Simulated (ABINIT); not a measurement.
Computed results, one entry a study.

TlBr3 (Pm-3m): zone-centre phonons. The structure is cubic, space group Pm-3m (No. 221). Conventional cell: a = 5.344 Å, b = 5.344 Å, c = 5.344 Å, α = 90.00°, β = 90.00°, γ = 90.00°. Tl has 6 Br at 2.67 Å nearest. Br has 2 Tl at 2.67 Å nearest. Farther neighbours and most contacts between anions are not listed. The calculation used DFT LDA, scalar-relativistic, plane waves, HGH norm-conserving pseudopotentials in ABINIT 10.8.3, with cutoff 20 Ha, 6×6×6 k-mesh, nonlocal form Legendre, fermi-dirac occupations, smearing width 0.01 Ha, q point (0, 0, 0), tolvrs 1.00e-10 in one of its runs. The space group after relaxation is Pm-3m and the volume per atom is 38.1 Å³. The highest optical zone-centre mode (no LO-TO term) is 141.7 cm⁻¹. The lowest optical zone-centre mode is -51.5 cm⁻¹. For “imaginary optical modes at the zone centre (no q mesh in this session)” the answer is yes. At the LDA level the optical modes of TlBr3 (Pm-3m) at the zone centre run from 52i to 142 cm⁻¹, so the structure is a saddle point, with 6 modes beyond 10i cm⁻¹ there. The base run prints -1.7 GPa, mostly the error of a finite basis; the relaxation, with a smoothed and higher cutoff, had brought the cell to rest. An error of this size shows a cutoff that is short for these files. The structure was built from a prototype and need not be the compound's stable phase. The program's warnings: Pseudopotential file pspxc: 1, not equal TO input ixc: 7 
. These are harmonic frequencies: anharmonic shifts and widths and the lattice's thermal expansion are left out. Spin-orbit coupling is left out, which can matter for the heavy elements here. The HGH files keep few electrons and have no core correction, which is cheap but rough for Tl. In a metal the frequencies hang on the k mesh and the smearing, most of all near Kohn anomalies.

```xyz
4
Lattice="5.3438 0.0000 0.0000 0.0000 5.3438 0.0000 0.0000 0.0000 5.3438" Properties=species:S:1:pos:R:3 pbc="T T T"
Tl    0.0000    0.0000    0.0000
Br    2.6719    0.0000    0.0000
Br    0.0000    2.6719    0.0000
Br    0.0000    0.0000    2.6719
```

Wall times in the study that this comes from, which may hold more runs than are used here (ABINIT, LDA, TlBr3, 4 atoms), on shared hosts:

| run | k-mesh | cutoff | hardware | wall time |
| --- | --- | --- | --- | --- |
| single point | 4×4×4 | 20 Ha | 4 MPI ranks of Arm Neoverse V1 | 10 s |
| relax cell and atoms | 4×4×4 | 21 Ha | 4 MPI ranks of Arm Neoverse V1 | 72 s |
| relax cell and atoms | 6×6×6 | 26 Ha | 4 MPI ranks of Arm Neoverse V1 | 1.8 min |
| single point | 6×6×6 | 20 Ha | 4 MPI ranks of Arm Neoverse V1 | 21 s |
| zone-centre linear response | 6×6×6 | 20 Ha | 4 MPI ranks of Arm Neoverse V1 | 2.7 min |
| zone-centre analysis | 6×6×6 | 20 Ha | 1 thread of Arm Neoverse V1 | 0.51 s |

Each time is that of one step. Some steps read the files of earlier runs, which need not all be listed here.

[Host names and launcher messages were left out of these logs when they were recorded.]

[Logs are printed without paths, hosts, clocks, repeated set-up lines and the standing remarks that a program may print on its own settings, such as how far it seeks lower states.]

[Hosts, paths, dates, database ids (printed as entryN), source tags and the programs' standing remarks are cut or masked in the printed files.]
